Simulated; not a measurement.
**Stack of 2H-WSe2 under Zr2CS2 MXene, upper layer turned by 180° in a perpendicular field**

Wanted: the out-of-plane response of the stack of 2H-WSe2 under Zr2CS2 MXene, upper layer turned by 180°. A positive field points along +c.

Program: an electronic-structure code. Level of theory: plane-wave DFT, PBE-D3(BJ), built-in PAW, in the first sound run; inputs show where later runs differ. Results are calculated unless marked as measured.

**1. The structure**

The cell holds 8 atoms: 2 Se, 1 W, 2 S, 2 Zr and 1 C. Cell: a = 3.304 Å, b = 3.304 Å, c = 57.011 Å, α = 90.0°, β = 90.0°, γ = 120.0°. Regions: layer 1: 2H-WSe2, 3 atoms (2 Se and 1 W); layer 2: Zr2CS2 MXene, 5 atoms (2 S, 2 Zr and 1 C). Vacuum lies along c.

**2. Relaxing the slab**

The starting cell is a guess, so the in-plane lattice and the atoms are relaxed first, with the slab cut off from its images along the normal.

The input, input.yaml:

```yaml
crystal:
  lattice:
    - [3.3045, 0.0, 0.0]
    - [-1.65225, 2.8617809468, 0.0]
    - [0.0, 0.0, 57.0106464665]
  atoms:
    - { symbol: Se, position: [0.3333333333, 0.6666666667, 0.3858928352] }
    - { symbol: W, position: [0.0, 0.0, 0.4186967777] }
    - { symbol: Se, position: [0.3333333333, 0.6666666667, 0.4515007201] }
    - { symbol: S, position: [0.0, 0.0, 0.5049994995] }
    - { symbol: Zr, position: [0.6666666667, 0.3333333333, 0.536790009] }
    - { symbol: C, position: [0.3333333333, 0.6666666667, 0.5595533322] }
    - { symbol: Zr, position: [0.0, 0.0, 0.5823166554] }
    - { symbol: S, position: [0.6666666667, 0.3333333333, 0.6141071648] }
  periodic: [true, true, false]
kpoints:
  mp_grid: { grid: [12, 12, 1] }
hamiltonian:
  xc: pbe
  dispersion: d3bj
scf:
  occupations: { method: fermi_dirac, width: 0.05 }
  convergence: { dr2_threshold: 1.0e-09 }
relax:
  f_tol: 0.004
  max_steps: 90
  cell: {}
output:
  write_potential: true
  write_density: true
  volumetric_format: npy
```

Command:

```sh
> dft run input.yaml --threads 4 --pin off --max-ram 6144MiB --backend cpu --events-out ev --progress --plain --runs-dir out
```

Then come: atoms held, field 0; single point, field 0.1 V/Å; single point, field -0.1 V/Å; atoms held, field 0.5 V/Å; single point, field -0.3 V/Å; response, atoms held; field on, atoms free, field 0.1 V/Å; field on, atoms free, field -0.1 V/Å; response, atoms relaxed; with spin-orbit coupling, k-mesh 12×12×1; with spin-orbit coupling, k-mesh 12×12×1, field 0.1 V/Å; spin splitting near the zone centre; varying the input. Settings of the main run: cutoff 420 eV, 18×18×1 k-mesh, smearing width 0.02585 eV, 2 layers, stack of 2H-WSe2 under Zr2CS2 MXene, upper layer turned by 180°.

Q: Predict the step between the vacuum levels.

The induced dipole equals that of a perfect conductor 13.82 Å thick, while the outer atoms lie 11.94 Å apart. The two faces differ: the vacuum level above lies 1.06 eV higher than the one below. There is no gap over 0.03 eV, with or without the field.

```
gap without field                                       : none
work function, upper face                               : 6.17 eV
step between the vacuum levels                          : 1.06 eV
equivalent conductor thickness, atoms held              : 13.8 Å
equivalent conductor thickness, atoms relaxed           : 13.7 Å
largest split over 2k that stays linear in k at 0.1 V/Å : 0.106 eV Å
```

The main runs have no spin polarisation; a magnetic state could lie lower and would change these results. The field series itself is without spin-orbit coupling. The MXene's terminations sit over the metal atoms of its far layer; the site over carbon or nitrogen, which some compounds prefer, was not run.

Measured cost of this study's runs, whether or not they are used above (Zr2WCSe2S2, 8 atoms, cutoff 420 eV), all on 4 threads of Arm Neoverse V2, shared host:

| run | level | k-mesh | runs | wall time |
| --- | --- | --- | --- | --- |
| cell relaxation | PBE-D3(BJ) | 12×12×1 | 1 | 2.5 min |
| SCF, bands and DOS | PBE-D3(BJ) | 18×18×1 | 2 | 39 to 41 s each |
| SCF and bands | PBE-D3(BJ) | 18×18×1 | 3 | 29 to 33 s each |
| relaxation of atoms | PBE-D3(BJ) | 12×12×1 | 2 | 34 to 35 s each |
| SCF and bands | PBE, spin-orbit | 12×12×1 | 2 | 2.5 to 3.1 min each |
| SCF and bands (altered settings) | PBE-D3(BJ) | 18×18×1 | 1 | 29 s |
| SCF and bands (ended with an error) | PBE-D3(BJ) | 18×18×1 | 1 | 0.33 s |

[Logs are printed without paths, hosts, clocks, repeated set-up lines and the standing remarks that a program may print on its own settings, such as how far it seeks lower states.]

[Hosts, paths, dates, database ids (printed as entryN), source tags and the programs' standing remarks are cut or masked in the printed files.]

[Maps of the electrostatic potential energy from the program leave out the sawtooth potential of an applied field or a dipole correction, so their vacuum need not be flat; planar profiles and work functions include it.]
